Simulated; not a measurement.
# A breaking trace: C2, between Au (111) faces with pyramids, part 2 of 2

When does the contact break, and what does it conduct before?

DFT PBE, plane waves, PAW; relaxation of a junction, electrodes held but for their tips (the session's first sound run).

So far, conductance of the junction (G₀): step 3 (transmission, displacement 0 Å) 0.225; step 5 (displacement 0.3 Å) 0.219; step 7 (displacement 0.6 Å) 0.208.

### 8. Relaxing the junction, displacement 0.9 Å

This step: DFT PBE, plane waves, PAW; relaxation of a junction, electrodes held but for their tips.

The electrodes are moved to a displacement of 0.9 Å, starting from the last relaxed geometry, with the added length put in thirds behind each tip atom and into one gap between the tips; the free atoms then relax.

The cell differs from the one that the last finished run ended in (c 27.158 → 27.458 Å).

The input, input.yaml:

```yaml
crystal:
  lattice:
    - [8.8246926292, 0.0, 0.0]
    - [4.4123463146, 7.6424079975, 0.0]
    - [0.0, 0.0, 27.4577452817]
  atoms:
    - { symbol: Au, position: [0.722222222, 0.722222222, 0.0] }
    - { symbol: Au, position: [0.722222222, 0.055555556, 0.0] }
    - { symbol: Au, position: [0.722222222, 0.388888889, 0.0] }
    - { symbol: Au, position: [0.055555556, 0.722222222, 0.0] }
    - { symbol: Au, position: [0.055555556, 0.055555556, 0.0] }
    - { symbol: Au, position: [0.055555556, 0.388888889, 0.0] }
    - { symbol: Au, position: [0.388888889, 0.722222222, 0.0] }
    - { symbol: Au, position: [0.388888889, 0.055555556, 0.0] }
[... 52 atom lines left out ...]
    - { symbol: Au, position: [0.944444444, 0.277777778, 0.912528247] }
    - { symbol: Au, position: [0.277777778, 0.611111111, 0.912528247] }
    - { symbol: Au, position: [0.277777778, 0.944444444, 0.912528247] }
    - { symbol: Au, position: [0.277777778, 0.277777778, 0.912528247] }
kpoints:
  mp_grid: { grid: [2, 2, 1] }
scf:
  occupations: { method: fermi_dirac, width: 0.1 }
hamiltonian:
  xc: pbe
relax:
  constraints:
    - { sites: [0, 1, 2, 3, 4, 5, 6, 7, 8, 9, 10, 11, 12, 13, 14, 15, 16, 17, 18, 19, 20, 21, 22, 23, 24, 25, 26, 37, 38, 39, 40, 41, 42, 43, 44, 45, 46, 47, 48, 49, 50, 51, 52, 53, 54, 55, 56, 57, 58, 59, 60, 61, 62, 63] }
  f_tol: 0.05
  max_steps: 45
```

Launch:

```console
> dft run input.yaml --threads 16 --pin off --max-ram 61440MiB --backend cuda --events-out ev --progress --plain --runs-dir out --max-vram 78GiB
```

Elapsed: 5.3 s, on 1 × NVIDIA GB200 with 16 threads of Arm Neoverse V2, shared host; peak memory 1.6 GiB.

The steps of the relaxation:

```
step  energy less that of the first step (eV)  largest force component (eV/Å)
   1                                   0.0000                          4.9945
   2                                  -0.2595                          1.6841
   3                                  -0.2827                          0.4878
   4                                  -0.2844                          0.0120
   5                                  -0.2844                          0.0113
```

Forces are held to the 12 operations that the run works with; a distortion that breaks them can't arise in this run.

The atoms that moved most (Å):

```
atom      dx      dy      dz  length
Au34   0.000   0.000  -0.053   0.053
Au31   0.000   0.000   0.053   0.053
 C33   0.000   0.000  -0.050   0.050
 C32   0.000   0.000   0.050   0.050
Au37   0.000   0.005  -0.007   0.009
Au36   0.004  -0.002  -0.007   0.009
Au35  -0.004  -0.002  -0.007   0.009
Au28   0.004   0.002   0.007   0.009
```

The largest force component on a free atom ends at 0.011 eV/Å, under the limit of 0.05. The apex atoms end 5.31 Å apart, and their nearest bridge atoms lie at 2.02 Å (Au–C) and 2.02 Å (Au–C).

### 9. The open system, displacement 0.9 Å

This step: DFT PBE, plane waves, PAW; transmission of a junction between electrodes.

The input, input.yaml:

```yaml
crystal:
  lattice:
    - [8.8246926292, 0.0, 0.0]
    - [4.4123463146, 7.6424079975, 0.0]
    - [0.0, 0.0, 27.4577452817]
  atoms:
    - { symbol: Au, position: [0.722222222, 0.722222222, -1.0e-10] }
    - { symbol: Au, position: [0.722222222, 0.055555556, -1.0e-10] }
    - { symbol: Au, position: [0.722222222, 0.388888889, -1.0e-10] }
    - { symbol: Au, position: [0.055555556, 0.722222222, -1.0e-10] }
    - { symbol: Au, position: [0.0555555557, 0.0555555557, -1.0e-10] }
    - { symbol: Au, position: [0.0555555557, 0.3888888887, -1.0e-10] }
    - { symbol: Au, position: [0.388888889, 0.722222222, -1.0e-10] }
    - { symbol: Au, position: [0.3888888887, 0.0555555557, -1.0e-10] }
[... 52 atom lines left out ...]
    - { symbol: Au, position: [0.944444444, 0.277777778, 0.9125282469] }
    - { symbol: Au, position: [0.277777778, 0.611111111, 0.9125282469] }
    - { symbol: Au, position: [0.277777778, 0.944444444, 0.9125282469] }
    - { symbol: Au, position: [0.277777778, 0.277777778, 0.9125282469] }
kpoints:
  mp_grid: { grid: [4, 4, 1] }
scf:
  occupations: { method: fermi_dirac, width: 0.1 }
hamiltonian:
  xc: pbe
output:
  transmission:
    leads: [[55, 0]]
    e_range: [-0.42, 0.42]
    de: 0.035
    kmesh: [4, 4]
  write_potential: true
  write_density: true
  volumetric_format: npy
```

Elapsed: 55 s, on 1 × NVIDIA GB200 with 16 threads; peak memory 6.7 GiB.

The transmission, one spin by energy, zero at the Fermi level:

| energy (eV) | transmission, one spin |
| --- | --- |
| -0.420 | 1.52 |
| -0.385 | 1.84 |
| -0.350 | 0.836 |
| -0.315 | 0.465 |
| -0.280 | 0.319 |
| -0.245 | 0.249 |
| -0.210 | 0.220 |
| -0.175 | 0.197 |
| -0.140 | 0.190 |
| -0.105 | 0.193 |
| -0.070 | 0.193 |
| -0.035 | 0.193 |
| 0.000 | 0.190 |
| 0.035 | 0.185 |
| 0.070 | 0.180 |
| 0.105 | 0.175 |
| 0.140 | 0.167 |
| 0.175 | 0.157 |
| 0.210 | 0.136 |
| 0.245 | 0.179 |
| 0.280 | 0.257 |
| 0.315 | 0.350 |
| 0.350 | 0.397 |
| 0.385 | 0.397 |
| 0.420 | 0.367 |

The conductance is 0.189 G₀. The conductance is 0.91 times that of the last run that gave one. The lead's Hamiltonian steps by 34.5 meV, which the program calls too much for a lead. The largest term of the program's error estimate is 162 %, from the k-mesh.

### 10. Relaxation of the scattering region, displacement 1.3 Å

This step: DFT PBE, plane waves, PAW; relaxation of a junction, electrodes held but for their tips.

The electrodes are moved to a displacement of 1.3 Å, starting from the last relaxed geometry, with the added length put in thirds behind each tip atom and into one gap between the tips; the free atoms then relax.

The cell differs from the one that the last finished run ended in (c 27.458 → 27.858 Å).

The input, input.yaml:

```yaml
crystal:
  lattice:
    - [8.8246926292, 0.0, 0.0]
    - [4.4123463146, 7.6424079975, 0.0]
    - [0.0, 0.0, 27.8577452817]
  atoms:
    - { symbol: Au, position: [0.722222222, 0.722222222, 0.0] }
    - { symbol: Au, position: [0.722222222, 0.055555556, 0.0] }
    - { symbol: Au, position: [0.722222222, 0.388888889, 0.0] }
    - { symbol: Au, position: [0.055555556, 0.722222222, 0.0] }
    - { symbol: Au, position: [0.055555556, 0.055555556, 0.0] }
    - { symbol: Au, position: [0.055555556, 0.388888889, 0.0] }
    - { symbol: Au, position: [0.388888889, 0.722222222, 0.0] }
    - { symbol: Au, position: [0.388888889, 0.055555556, 0.0] }
[... 52 atom lines left out ...]
    - { symbol: Au, position: [0.944444444, 0.277777778, 0.913784224] }
    - { symbol: Au, position: [0.277777778, 0.611111111, 0.913784224] }
    - { symbol: Au, position: [0.277777778, 0.944444444, 0.913784224] }
    - { symbol: Au, position: [0.277777778, 0.277777778, 0.913784224] }
kpoints:
  mp_grid: { grid: [2, 2, 1] }
scf:
  occupations: { method: fermi_dirac, width: 0.1 }
hamiltonian:
  xc: pbe
relax:
  constraints:
    - { sites: [0, 1, 2, 3, 4, 5, 6, 7, 8, 9, 10, 11, 12, 13, 14, 15, 16, 17, 18, 19, 20, 21, 22, 23, 24, 25, 26, 37, 38, 39, 40, 41, 42, 43, 44, 45, 46, 47, 48, 49, 50, 51, 52, 53, 54, 55, 56, 57, 58, 59, 60, 61, 62, 63] }
  f_tol: 0.05
  max_steps: 45
```

Elapsed: 6.4 s, on 1 × NVIDIA GB200 with 16 threads; peak memory 1.6 GiB; 15 s of CPU time.

The largest force component on a free atom ends at 0.008 eV/Å, under the limit of 0.05. The apex atoms end 5.24 Å apart, and their nearest bridge atoms lie at 1.99 Å (Au–C) and 1.99 Å (Au–C).

### 11. The open system, displacement 1.3 Å

This step: DFT PBE, plane waves, PAW; transmission of a junction between electrodes.

The input, input.yaml:

```yaml
crystal:
  lattice:
    - [8.8246926292, 0.0, 0.0]
    - [4.4123463146, 7.6424079975, 0.0]
    - [0.0, 0.0, 27.8577452817]
  atoms:
    - { symbol: Au, position: [0.722222222, 0.722222222, 0.0] }
    - { symbol: Au, position: [0.722222222, 0.055555556, 0.0] }
    - { symbol: Au, position: [0.722222222, 0.388888889, 0.0] }
    - { symbol: Au, position: [0.055555556, 0.722222222, 0.0] }
    - { symbol: Au, position: [0.0555555557, 0.0555555557, 0.0] }
    - { symbol: Au, position: [0.0555555557, 0.3888888887, 0.0] }
    - { symbol: Au, position: [0.388888889, 0.722222222, 0.0] }
    - { symbol: Au, position: [0.3888888887, 0.0555555557, 0.0] }
[... 52 atom lines left out ...]
    - { symbol: Au, position: [0.944444444, 0.277777778, 0.913784224] }
    - { symbol: Au, position: [0.277777778, 0.611111111, 0.913784224] }
    - { symbol: Au, position: [0.277777778, 0.944444444, 0.913784224] }
    - { symbol: Au, position: [0.277777778, 0.277777778, 0.913784224] }
kpoints:
  mp_grid: { grid: [4, 4, 1] }
scf:
  occupations: { method: fermi_dirac, width: 0.1 }
hamiltonian:
  xc: pbe
output:
  transmission:
    leads: [[55, 0]]
    e_range: [-0.42, 0.42]
    de: 0.035
    kmesh: [4, 4]
  write_potential: true
  write_density: true
  volumetric_format: npy
```

The job ended after 53 s (1 × NVIDIA GB200 with 16 threads; peak memory 7.1 GiB; 6.9 min of CPU time).

The transmission, one spin by energy, zero at the Fermi level:

| energy (eV) | transmission, one spin |
| --- | --- |
| -0.420 | 0.323 |
| -0.385 | 0.894 |
| -0.350 | 2.00 |
| -0.315 | 0.708 |
| -0.245 | 0.213 |
| -0.210 | 0.169 |
| -0.175 | 0.140 |
| -0.140 | 0.128 |
| -0.105 | 0.127 |
| -0.070 | 0.130 |
| -0.035 | 0.139 |
| 0.000 | 0.145 |
| 0.035 | 0.146 |
| 0.070 | 0.145 |
| 0.105 | 0.142 |
| 0.140 | 0.138 |
| 0.175 | 0.130 |
| 0.210 | 0.111 |
| 0.245 | 0.134 |
| 0.315 | 0.255 |
| 0.350 | 0.331 |
| 0.385 | 0.362 |
| 0.420 | 0.355 |

The conductance is 0.142 G₀. The conductance is 0.75 times that of the last run that gave one. The lead's Hamiltonian steps by 34.8 meV, which the program calls too much for a lead. The largest term of the program's error estimate is 190 %, from the k-mesh.

### 12. Relaxing the junction, displacement 1.8 Å

This step: DFT PBE, plane waves, PAW; relaxation of a junction, electrodes held but for their tips.

The electrodes are moved to a displacement of 1.8 Å, starting from the last relaxed geometry, with the added length put in thirds behind each tip atom and into one gap between the tips; the free atoms then relax.

The cell differs from the one that the last finished run ended in (c 27.858 → 28.358 Å).

The input, input.yaml:

```yaml
crystal:
  lattice:
    - [8.8246926292, 0.0, 0.0]
    - [4.4123463146, 7.6424079975, 0.0]
    - [0.0, 0.0, 28.3577452817]
  atoms:
    - { symbol: Au, position: [0.722222222, 0.722222222, 0.0] }
    - { symbol: Au, position: [0.722222222, 0.055555556, 0.0] }
    - { symbol: Au, position: [0.722222222, 0.388888889, 0.0] }
    - { symbol: Au, position: [0.055555556, 0.722222222, 0.0] }
    - { symbol: Au, position: [0.055555556, 0.055555556, 0.0] }
    - { symbol: Au, position: [0.055555556, 0.388888889, 0.0] }
    - { symbol: Au, position: [0.388888889, 0.722222222, 0.0] }
    - { symbol: Au, position: [0.388888889, 0.055555556, 0.0] }
[... 52 atom lines left out ...]
    - { symbol: Au, position: [0.944444444, 0.277777778, 0.915304369] }
    - { symbol: Au, position: [0.277777778, 0.611111111, 0.915304369] }
    - { symbol: Au, position: [0.277777778, 0.944444444, 0.915304369] }
    - { symbol: Au, position: [0.277777778, 0.277777778, 0.915304369] }
kpoints:
  mp_grid: { grid: [2, 2, 1] }
scf:
  occupations: { method: fermi_dirac, width: 0.1 }
hamiltonian:
  xc: pbe
relax:
  constraints:
    - { sites: [0, 1, 2, 3, 4, 5, 6, 7, 8, 9, 10, 11, 12, 13, 14, 15, 16, 17, 18, 19, 20, 21, 22, 23, 24, 25, 26, 37, 38, 39, 40, 41, 42, 43, 44, 45, 46, 47, 48, 49, 50, 51, 52, 53, 54, 55, 56, 57, 58, 59, 60, 61, 62, 63] }
  f_tol: 0.05
  max_steps: 45
```

Elapsed: 5.7 s, on 1 × NVIDIA GB200 with 16 threads; peak memory 1.6 GiB; 14 s of CPU time.

The largest force component on a free atom ends at 0.012 eV/Å, under the limit of 0.05. The apex atoms end 5.16 Å apart, and their nearest bridge atoms lie at 1.96 Å (Au–C) and 1.96 Å (Au–C).

### 13. The series together

Times are for 1 × NVIDIA GB200 with 16 threads of Arm Neoverse V2, shared host. The runs compared:

| no. | displacement (Å) | energy at zero smearing less the lowest (eV) | time | memory (GiB) |
| --- | --- | --- | --- | --- |
| 1 | 0 | 0 | 3.7 s | 1.6 |
| 2 | 0.3 | 0.3847 | 4.4 s | 1.6 |
| 3 | 0.6 | 0.8463 | 4.4 s | 1.6 |
| 4 | 0.9 | 1.346 | 5.3 s | 1.6 |
| 5 | 1.3 | 1.983 | 6.4 s | 1.6 |
| 6 | 1.8 | 2.610 | 5.7 s | 1.6 |

### 14. Transmission, displacement 1.8 Å

This step: DFT PBE, plane waves, PAW; transmission of a junction between electrodes.

The input, input.yaml:

```yaml
crystal:
  lattice:
    - [8.8246926292, 0.0, 0.0]
    - [4.4123463146, 7.6424079975, 0.0]
    - [0.0, 0.0, 28.3577452817]
  atoms:
    - { symbol: Au, position: [0.722222222, 0.722222222, 1.0e-10] }
    - { symbol: Au, position: [0.722222222, 0.055555556, 1.0e-10] }
    - { symbol: Au, position: [0.722222222, 0.388888889, 1.0e-10] }
    - { symbol: Au, position: [0.055555556, 0.722222222, 1.0e-10] }
    - { symbol: Au, position: [0.0555555557, 0.0555555557, 1.0e-10] }
    - { symbol: Au, position: [0.0555555557, 0.3888888887, 1.0e-10] }
    - { symbol: Au, position: [0.388888889, 0.722222222, 1.0e-10] }
    - { symbol: Au, position: [0.3888888887, 0.0555555557, 1.0e-10] }
[... 52 atom lines left out ...]
    - { symbol: Au, position: [0.944444444, 0.277777778, 0.9153043691] }
    - { symbol: Au, position: [0.277777778, 0.611111111, 0.9153043691] }
    - { symbol: Au, position: [0.277777778, 0.944444444, 0.9153043691] }
    - { symbol: Au, position: [0.277777778, 0.277777778, 0.9153043691] }
kpoints:
  mp_grid: { grid: [4, 4, 1] }
scf:
  occupations: { method: fermi_dirac, width: 0.1 }
hamiltonian:
  xc: pbe
output:
  transmission:
    leads: [[55, 0]]
    e_range: [-0.42, 0.42]
    de: 0.035
    kmesh: [4, 4]
  write_potential: true
  write_density: true
  volumetric_format: npy
```

Run time: 59 s. Hardware: 1 × NVIDIA GB200 with 16 threads; peak memory 6.2 GiB; 6.8 min of CPU time.

The conductance is 0.0675 G₀. The conductance is 0.48 times that of the last run that gave one. The lead's Hamiltonian steps by 34.7 meV, which the program calls too much for a lead. The largest term of the program's error estimate is 294 %, from the steps of its leads' Hamiltonians or their offsets.

### 15. Side by side

Times are for 1 × NVIDIA GB200 with 16 threads of Arm Neoverse V2, shared host. The runs compared:

```
no.  displacement (Å)  conductance at 300 K (G₀)  time  memory (GiB)
  1                 0                     0.2246  52 s           6.5
  2               0.3                     0.2191  53 s           6.4
  3               0.6                     0.2082  56 s           6.1
  4               0.9                     0.1887  55 s           6.7
  5               1.3                     0.1418  53 s           7.1
  6               1.8                    0.06748  59 s           6.2
```

The runs together. Transmission against energy, zero at the Fermi level:

```
energy (eV)      0    0.3    0.6    0.9    1.3     1.8
     -0.420  0.440  0.669   1.54   1.52  0.323  0.0992
     -0.350  0.327  0.380  0.505  0.836   2.00    1.10
     -0.315  0.294  0.320  0.370  0.465  0.708   0.783
     -0.245  0.251  0.253  0.254  0.249  0.213   0.111
     -0.175  0.233  0.229  0.220  0.197  0.140  0.0677
     -0.105  0.229  0.226  0.217  0.193  0.127  0.0578
     -0.070  0.226  0.223  0.214  0.193  0.130  0.0566
      0.000  0.225  0.220  0.209  0.190  0.145  0.0653
      0.070  0.219  0.211  0.199  0.180  0.145  0.0845
      0.105  0.215  0.206  0.193  0.175  0.142  0.0923
      0.175  0.205  0.192  0.176  0.157  0.130  0.0957
      0.245  0.238  0.225  0.206  0.179  0.134  0.0958
      0.315  0.357  0.371  0.373  0.350  0.255   0.133
      0.350  0.394  0.409  0.411  0.397  0.331   0.183
      0.385  0.404  0.410  0.407  0.397  0.362   0.243
      0.420  0.391  0.386  0.376  0.367  0.355   0.286
```

### 16. Outcome

- conductance at 0 Å: 0.225 G₀
- conductance at 0.3 Å: 0.219 G₀
- conductance at 0.6 Å: 0.208 G₀
- conductance at 0.9 Å: 0.189 G₀
- conductance at 1.3 Å: 0.142 G₀
- conductance at 1.8 Å: 0.0675 G₀
- largest mean force between two steps, from the relaxed energies: 2.67 nN

**Reading.** Along the trace the conductance goes from 0.225 G₀ to 0.0675 G₀. The mean force, from the relaxations' energies at zero smearing, peaks at 2.67 nN between 0.6 and 0.9 Å, and it has not fallen to half of that by the last step, so the contact still bears load. From the first step to the last, the distance that grows most is that between a tip atom and the electrode behind it, from 2.87 to 3.68 Å. Only 10 atoms are free, and every relaxation keeps 12 symmetry operations or more, which bars some slips and sideways moves. On the relaxations' thin mesh such forces are good to some tenths of a nN. Each step is relaxed from the one before without thermal motion; a real trace also samples thermal rearrangements. Transport is coherent and elastic here: the atoms are frozen, so scattering by vibrations plays no part. The free region is short: held atoms still bear up to 0.5 eV/Å after a relaxation. Spin-orbit coupling is left out, which matters for the bands of heavy atoms. In 6 runs the program finds the step of the lead's Hamiltonian too large, so longer leads may change the transmission. One term of the program's error estimate for a conductance, of a junction or of the perfect wire, reaches 294 % in this session.

[Logs are printed without paths, hosts, clocks, repeated set-up lines and the standing remarks that a program may print on its own settings, such as how far it seeks lower states.]

[Hosts, paths, dates, database ids (printed as entryN), source tags and the programs' standing remarks are cut or masked in the printed files.]
